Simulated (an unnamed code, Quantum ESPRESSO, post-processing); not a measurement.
# Zr2CF2 MXene, 1 layer in a field-effect set-up, part 5 of 8

How rigid are the bands of Zr2CF2 MXene, 1 layer under field-effect doping?

Quantum ESPRESSO 7.5; plane-wave DFT, LDA, GBRV ultrasoft pseudopotentials; geometry by the unnamed code with PAW datasets.

So far. Step 7 (SCF with pw.x: charge -0.0187 e against a gate): The run needed 15 iterations to bring the estimated error under 1e-07 Ry. Step 8 (Valence density): The density integrates to 42.019 electrons, as the 42.02 of the input ask.

### Step 11. Ground state: charge -0.0562 e against a gate

File g2.in:

```
&control
  prefix = 'g2'
  outdir = './out'
  pseudo_dir = './pseudo'
  calculation = 'scf'
  tprnfor = .true.
  tefield = .true.
  dipfield = .true.
  gate = .true.
/
&system
  ibrav = 0
  nat = 5
  ntyp = 3
  ecutwfc = 40
  ecutrho = 200
  occupations = 'smearing'
  smearing = 'fd'
  degauss = 0.004
  edir = 3
  emaxpos = 0.206122
  eopreg = 0.01
  eamp = 0.0
  zgate = 0.218122
  block = .true.
  block_1 = 0.142907
  block_2 = 0.293336
  block_height = 2.0
  tot_charge = -0.0562
  nbnd = 27
/
&electrons
  conv_thr = 1e-07
  mixing_beta = 0.4
  electron_maxstep = 120
  mixing_mode = 'local-TF'
  startingpot = 'file'
/
ATOMIC_SPECIES
  F   18.9984  f_lda_v1.4.uspp.F.UPF
  Zr  91.2240  zr_lda_v1.uspp.F.UPF
  C   12.0110  c_lda_v1.2.uspp.F.UPF
CELL_PARAMETERS angstrom
  3.30349860062807 0.00000000000000 0.00000000000000
  -1.65174930031404 2.86091370951025 0.00000000000000
  0.00000000000000 0.00000000000000 26.59068240360000
ATOMIC_POSITIONS crystal
  F   0.333333333333 0.666666666667 0.403620283929
  Zr  0.666666666667 0.333333333333 0.453705234510
  C   0.000000000000 -0.000000000000 0.500000000222
  Zr  0.333333333333 0.666666666667 0.546294765250
  F   0.666666666667 0.333333333333 0.596379716089
K_POINTS automatic
  12 12 1 0 0 0
```

On the command line:

```bash
$ cp -r out/g1.save out/g2.save
$ OMP_NUM_THREADS=1 mpirun -n 4 pw.x -nk 4 -in g2.in > g2.out
```

Output:

```text
[banner, memory and clock lines left out]
Program PWSCF v.7.5 starts
[...]
Message from routine setup:
[...]
number of electrons       =        42.06
     number of Kohn-Sham states=           27
     kinetic-energy cutoff     =      40.0000  Ry
     charge density cutoff     =     200.0000  Ry
[...]
number of k points=    19  Fermi-Dirac smearing, width (Ry)=  0.0040
[...]
Dense  grid:    80801 G-vectors     FFT dimensions: (  30,  30, 240)
[...]
The initial density is read from file :
[...]
negative rho (up, down):  1.204E-01 0.000E+00
[...]
Starting wfcs are   38 randomized atomic wfcs
[...]
negative rho (up, down):  1.210E-01 0.000E+00
[...]
estimated scf accuracy    <       0.20816827 Ry
[...]
negative rho (up, down):  1.235E-01 0.000E+00
[...]
estimated scf accuracy    <       0.09185509 Ry
[...]
negative rho (up, down):  1.260E-01 0.000E+00
[...]
estimated scf accuracy    <       0.00526430 Ry
[...]
negative rho (up, down):  1.270E-01 0.000E+00
[...]
estimated scf accuracy    <       0.00118640 Ry
[...]
negative rho (up, down):  1.260E-01 0.000E+00
[...]
estimated scf accuracy    <       0.00028730 Ry
[...]
negative rho (up, down):  1.247E-01 0.000E+00
[...]
estimated scf accuracy    <       0.00020437 Ry
[...]
negative rho (up, down):  1.234E-01 0.000E+00
[...]
estimated scf accuracy    <       0.00010013 Ry
[...]
negative rho (up, down):  1.221E-01 0.000E+00
[...]
estimated scf accuracy    <       0.00005488 Ry
[...]
negative rho (up, down):  1.215E-01 0.000E+00
[...]
estimated scf accuracy    <       0.00003485 Ry
[...]
negative rho (up, down):  1.212E-01 0.000E+00
[...]
estimated scf accuracy    <       0.00002885 Ry
[...]
negative rho (up, down):  1.210E-01 0.000E+00
[...]
estimated scf accuracy    <       0.00000901 Ry
[...]
negative rho (up, down):  1.205E-01 0.000E+00
[...]
estimated scf accuracy    <       0.00000538 Ry
[...]
negative rho (up, down):  1.205E-01 0.000E+00
[...]
estimated scf accuracy    <       0.00000233 Ry
[...]
negative rho (up, down):  1.203E-01 0.000E+00
[...]
estimated scf accuracy    <       0.00000121 Ry
[...]
negative rho (up, down):  1.202E-01 0.000E+00
[...]
Total length         49.7466 bohr
[...]
estimated scf accuracy    <       0.00000115 Ry
[...]
negative rho (up, down):  1.202E-01 0.000E+00
[...]
Computed dipole along edir(3) :
[...]
Dipole               -0.5114 Ry au,         -1.2998 Debye
        Dipole field         -0.0038 Ry au,
        Potential amp.        0.3770 Ry
        Total length         49.7466 bohr
[...]
the Fermi energy is     0.7128 ev
!    total energy              =    -315.12047995 Ry
     estimated scf accuracy    <       0.00000005 Ry
     smearing contrib. (-TS)   =      -0.00091182 Ry
     internal energy E=F+TS    =    -315.11956813 Ry
[...]
one-electron contribution =   -3291.90315394 Ry
     hartree contribution      =    1651.52649953 Ry
     xc contribution           =     -57.49349217 Ry
     ewald contribution        =    1391.48733076 Ry
     electric field correction =       0.00193768 Ry
     gate field correction     =      -8.73868999 Ry
     convergence has been achieved in  16 iterations
     negative rho (up, down):  1.202E-01 0.000E+00
[...]
Total force =     0.032258     Total SCF correction =     0.000915
[...]
```

Numbers from this step:

| Item | Value |
| --- | --- |
| Fermi energy | 0.7128 eV |

### Step 12. Density by pp.x

File g2.rho.in:

```
&inputpp
  prefix = 'g2'
  outdir = './out'
  filplot = 'g2.rho.dat'
  plot_num = 0
/
```

On the command line:

```bash
$ OMP_NUM_THREADS=1 mpirun -n 4 pp.x -in g2.rho.in > g2.rho.out
```

This step gave:

```
electrons by integration : 42.06 e
```

### Step 13. Electrostatic potential

The vacuum level is read from the electrostatic potential (plot_num = 11), averaged over planes.

File g2.pot.in:

```
&inputpp
  prefix = 'g2'
  outdir = './out'
  filplot = 'g2.pot.dat'
  plot_num = 11
/
```

On the command line:

```bash
$ OMP_NUM_THREADS=1 mpirun -n 4 pp.x -in g2.pot.in > g2.pot.out
```

### Step 14. Bands along a path: charge -0.0562 e against a gate

File g2.bands.in:

```
&control
  prefix = 'g2.bands'
  outdir = './out'
  pseudo_dir = './pseudo'
  calculation = 'bands'
  tefield = .true.
  dipfield = .true.
  gate = .true.
/
&system
  ibrav = 0
  nat = 5
  ntyp = 3
  ecutwfc = 40
  ecutrho = 200
  occupations = 'smearing'
  smearing = 'fd'
  degauss = 0.004
  edir = 3
  emaxpos = 0.206122
  eopreg = 0.01
  eamp = 0.0
  zgate = 0.218122
  block = .true.
  block_1 = 0.142907
  block_2 = 0.293336
  block_height = 2.0
  tot_charge = -0.0562
  nbnd = 27
/
&electrons
  conv_thr = 1e-07
  mixing_beta = 0.4
  electron_maxstep = 120
  mixing_mode = 'local-TF'
/
ATOMIC_SPECIES
  F   18.9984  f_lda_v1.4.uspp.F.UPF
  Zr  91.2240  zr_lda_v1.uspp.F.UPF
  C   12.0110  c_lda_v1.2.uspp.F.UPF
CELL_PARAMETERS angstrom
  3.30349860062807 0.00000000000000 0.00000000000000
  -1.65174930031404 2.86091370951025 0.00000000000000
  0.00000000000000 0.00000000000000 26.59068240360000
ATOMIC_POSITIONS crystal
  F   0.333333333333 0.666666666667 0.403620283929
  Zr  0.666666666667 0.333333333333 0.453705234510
  C   0.000000000000 -0.000000000000 0.500000000222
  Zr  0.333333333333 0.666666666667 0.546294765250
  F   0.666666666667 0.333333333333 0.596379716089
K_POINTS crystal_b
4
  0.0000000000 0.0000000000 0.0000000000 14
  0.5000000000 0.0000000000 0.0000000000 14
  0.3333333333 0.3333333333 0.0000000000 14
  0.0000000000 0.0000000000 0.0000000000 1
```

On the command line:

```bash
$ cp -r out/g2.save out/g2.bands.save
$ cp out/g2.xml out/g2.bands.xml
$ OMP_NUM_THREADS=1 mpirun -n 4 pw.x -nk 4 -in g2.bands.in > g2.bands.out
```

Output:

```text
[banner, memory and clock lines left out]
Program PWSCF v.7.5 starts
[citation notice left out]

[...]
Message from routine setup:
[...]
bravais-lattice index     =            0
     lattice parameter (alat)  =       6.2427  a.u.
     unit-cell volume          =    1695.9185 (a.u.)^3
     number of atoms/cell      =            5
     number of atomic types    =            3
     number of electrons       =        42.06
     number of Kohn-Sham states=           27
     kinetic-energy cutoff     =      40.0000  Ry
     charge density cutoff     =     200.0000  Ry
     Exchange-correlation= SLA  PZ   NOGX NOGC
                           (   1   1   0   0   0   0   0)

[...]
PseudoPot. # 1 for F  read from file:
     ./pseudo/f_lda_v1.4.uspp.F.UPF
     Pseudo is Ultrasoft, Zval =  7.0
     Generated by new atomic code, or converted to UPF format
     Using radial grid of  799 points,  4 beta functions with:
                l(1) =   0
                l(2) =   0
                l(3) =   1
                l(4) =   1
     Q(r) pseudized with  8 coefficients,  rinner =    0.950   0.950   0.950

     PseudoPot. # 2 for Zr read from file:
     ./pseudo/zr_lda_v1.uspp.F.UPF
     Pseudo is Ultrasoft + core correction, Zval = 12.0
     Generated by new atomic code, or converted to UPF format
     Using radial grid of  887 points,  6 beta functions with:
                l(1) =   0
                l(2) =   0
                l(3) =   1
                l(4) =   1
                l(5) =   2
                l(6) =   2
     Q(r) pseudized with  6 coefficients,  rinner =    1.200   1.200   1.200
                                                       1.200   1.200

     PseudoPot. # 3 for C  read from file:
     ./pseudo/c_lda_v1.2.uspp.F.UPF
     Pseudo is Ultrasoft + core correction, Zval =  4.0
     Generated by new atomic code, or converted to UPF format
     Using radial grid of  721 points,  4 beta functions with:
                l(1) =   0
                l(2) =   0
                l(3) =   1
                l(4) =   1
     Q(r) pseudized with  8 coefficients,  rinner =    1.100   1.100   1.100

     atomic species   valence    mass     pseudopotential
     F                 7.00    18.99840     F ( 1.00)
     Zr               12.00    91.22400     Zr( 1.00)
     C                 4.00    12.01100     C ( 1.00)

      6 Sym. Ops. (no inversion) found

                                    s                        frac. trans.

      isym =  1     identity

 cryst.   s( 1) = (     1          0          0      )
                  (     0          1          0      )
                  (     0          0          1      )

 cart.    s( 1) = (  1.0000000 -0.0000000  0.0000000 )
                  (  0.0000000  1.0000000  0.0000000 )
                  (  0.0000000  0.0000000  1.0000000 )

      isym =  2     120 deg rotation - cryst. axis [0,0,1]

 cryst.   s( 2) = (     0          1          0      )
                  (    -1         -1          0      )
                  (     0          0          1      )

 cart.    s( 2) = ( -0.5000000 -0.8660254  0.0000000 )
                  (  0.8660254 -0.5000000  0.0000000 )
                  (  0.0000000  0.0000000  1.0000000 )

      isym =  3     120 deg rotation - cryst. axis [0,0,-1]

 cryst.   s( 3) = (    -1         -1          0      )
                  (     1          0          0      )
                  (     0          0          1      )

 cart.    s( 3) = ( -0.5000000  0.8660254  0.0000000 )
                  ( -0.8660254 -0.5000000  0.0000000 )
                  (  0.0000000  0.0000000  1.0000000 )

      isym =  4     inv. 180 deg rotation - cart. axis [1,0,0]

 cryst.   s( 4) = (    -1          0          0      )
                  (     1          1          0      )
                  (     0          0          1      )

 cart.    s( 4) = ( -1.0000000 -0.0000000  0.0000000 )
                  (  0.0000000  1.0000000  0.0000000 )
                  (  0.0000000  0.0000000  1.0000000 )

      isym =  5     inv. 180 deg rotation - cryst. axis [0,1,0]

 cryst.   s( 5) = (     1          1          0      )
                  (     0         -1          0      )
                  (     0          0          1      )

 cart.    s( 5) = (  0.5000000  0.8660254  0.0000000 )
                  (  0.8660254 -0.5000000  0.0000000 )
                  (  0.0000000  0.0000000  1.0000000 )

      isym =  6     inv. 180 deg rotation - cryst. axis [1,1,0]

 cryst.   s( 6) = (     0         -1          0      )
                  (    -1          0          0      )
                  (     0          0          1      )

 cart.    s( 6) = (  0.5000000 -0.8660254  0.0000000 )
                  ( -0.8660254 -0.5000000  0.0000000 )
                  (  0.0000000  0.0000000  1.0000000 )

[...]
number of k points=    43  Fermi-Dirac smearing, width (Ry)=  0.0040
[...]
Dense  grid:    80801 G-vectors     FFT dimensions: (  30,  30, 240)

     Smooth grid:    58067 G-vectors     FFT dimensions: (  25,  25, 216)

     Adding charged plate to compensate the charge of the system - add_gatefield
     see PRB 89, 245406 (2014), works only for 2D systems perpendicular to z
                                i.e. 3rd lattice vector is (0,0,c)

        prefactor of the potential in [Ha a.u.]:    -0.010463
               position of the gate within cell:     0.21812
         ion-gate + gate-gate contribution to the total energy:    -8.738690
                         gate-gate contribution:     0.004924

        Adding potential to prevent charge spilling into region of the gate
        Potential is linearly increased and decreased within the first/last eopreg of block_size
        block_size =  0.15043 in units of unit cell length
        block_height =  2.00000 in Ry

     The potential is recalculated from file :
     ./out/g2.bands.save/charge-density

     negative rho (up, down):  1.202E-01 0.000E+00

     Adding external electric field

     Computed dipole along edir(3) :
        Elec. dipole         -3.3081 Ry au,         -8.4083 Debye
        Ion. dipole          -3.3119 Ry au,         -8.4179 Debye
        Dipole               -0.5114 Ry au,         -1.2998 Debye
        Dipole field         -0.0038 Ry au,

        Potential amp.        0.3770 Ry
        Total length         49.7466 bohr

     Starting wfcs are   38 randomized atomic wfcs

     Band Structure Calculation
     Davidson diagonalization with overlap

     Computing kpt #:     1  of    11 on this pool

     Computing kpt #:     2  of    11 on this pool

     Computing kpt #:     3  of    11 on this pool

     Computing kpt #:     4  of    11 on this pool

     Computing kpt #:     5  of    11 on this pool

     Computing kpt #:     6  of    11 on this pool

     Computing kpt #:     7  of    11 on this pool

     Computing kpt #:     8  of    11 on this pool

     Computing kpt #:     9  of    11 on this pool

     Computing kpt #:    10  of    11 on this pool

     Computing kpt #:    11  of    11 on this pool

     ethr =  2.38E-10,  avg # of iterations = 54.1

     End of band structure calculation

          k = 0.0000 0.0000 0.0000 (  7289 PWs)   bands (ev):

   -48.6479 -48.5414 -27.4282 -26.8566 -26.4557 -26.4557 -26.3692 -26.3692
   -24.2946 -23.9323 -10.1996  -7.1320  -6.5915  -6.5915  -6.3062  -6.2177
    -6.2177  -3.5879  -2.3482  -2.3482   0.8459   0.8459   1.1098   2.0812
     2.7193   3.2317   3.2317

          k = 0.0357 0.0206 0.0000 (  7281 PWs)   bands (ev):

   -48.6467 -48.5407 -27.4229 -26.8612 -26.4606 -26.4589 -26.3835 -26.3700
   -24.2908 -23.9304 -10.1906  -7.1198  -6.6158  -6.5908  -6.3201  -6.2172
    -6.1959  -3.5731  -2.3860  -2.3511   0.7944   0.8730   1.1198   2.1142
     2.7196   3.1746   3.2100

[...]
```

Numbers from this step:

| Property | Result |
| --- | --- |
| valence top, on the run's zero | 1.061 eV |
| conduction bottom, on the run's zero | 0.5264 eV |

Band numbers count within the set of bands kept for display. The electronic bands at the labelled points (eV, zero at the Fermi level; # counts the bands kept):

| point | #7 | #8 | #9 | #10 | #11 | #12 | #13 | #14 |
| --- | --- | --- | --- | --- | --- | --- | --- | --- |
| Γ | -4.30 | -3.06 | -3.06 | 0.13 | 0.13 | 0.40 | 1.37 | 2.01 |
| halfway | -4.01 | -3.78 | -3.09 | -1.25 | 1.04 | 1.33 | 1.86 | 2.09 |
| M | -4.33 | -3.31 | -3.01 | -2.16 | 2.10 | 2.95 | 3.15 | 3.19 |
| halfway | -4.25 | -3.63 | -3.32 | -1.07 | 1.70 | 2.22 | 2.55 | 3.05 |
| K | -4.05 | -4.05 | -3.33 | 0.35 | 1.16 | 1.16 | 2.52 | 2.95 |
| halfway | -3.98 | -3.74 | -3.42 | -0.52 | -0.17 | 2.08 | 2.27 | 2.50 |
| Γ | -4.30 | -3.06 | -3.06 | 0.13 | 0.13 | 0.40 | 1.37 | 2.01 |

By band count these two levels touch or overlap: there is no gap, and they are no band edges.

### Step 15. Induced charge

The planar mean oscillates, so the rows of the table below give means over windows of 1 Å about each position, cut where the curve ends. Its maxima inside the range that stand out by 2 % of the span (Å: e/Å³): 10.1: 0.00328, 10.9: 0.00245, 12.0: 0.00162, 14.6: 7.9e-5. Its minima: 10.5: 0.00129, 11.3: 8.3e-4, 13.8: -2.2e-4.

The planar mean by z; means over each step:

| z (Å) | planar mean (e/Å³) |
| --- | --- |
| 6 | -6.7e-8 |
| 7 | -1.2e-6 |
| 8 | 3.2e-5 |
| 9 | 5.7e-4 |
| 10 | 0.00251 |
| 11 | 0.00150 |
| 12 | 0.00118 |
| 13 | 2.7e-4 |
| 14 | -1.2e-4 |
| 15 | 3.2e-5 |
| 16 | -1.4e-5 |
| 17 | 3.7e-6 |
| 18 | 4.4e-7 |
| 19 | 7.8e-9 |

Running integral, electrons below z against z:

z (Å), running integral, electrons below z (e/Å²) and a bar from the least value:
```
        7    0.00000 
        8    0.00000 
        9    0.00018 #
       10    0.00191 ##########
       11    0.00415 #####################
       12    0.00535 ###########################
       13    0.00598 ##############################
       14    0.00595 ##############################
       15    0.00596 ##############################
       16    0.00595 ##############################
       17    0.00594 ##############################
       18    0.00595 ##############################
       19    0.00595 ##############################
       20    0.00595 ##############################
       21    0.00595 ##############################
       22    0.00595 ##############################
       23    0.00595 ##############################
       24    0.00595 ##############################
       25    0.00595 ##############################
       26    0.00595 ##############################
```

(Continued in part 6 of 8.)

[Logs are printed without paths, hosts, clocks, repeated set-up lines and the standing remarks that a program may print on its own settings, such as how far it seeks lower states.]

[Hosts, paths, dates, database ids (printed as entryN), source tags and the programs' standing remarks are cut or masked in the printed files.]

[Maps of the electrostatic potential energy from the unnamed code leave out the sawtooth potential of an applied field or a dipole correction, so their vacuum need not be flat; planar profiles and work functions include it.]
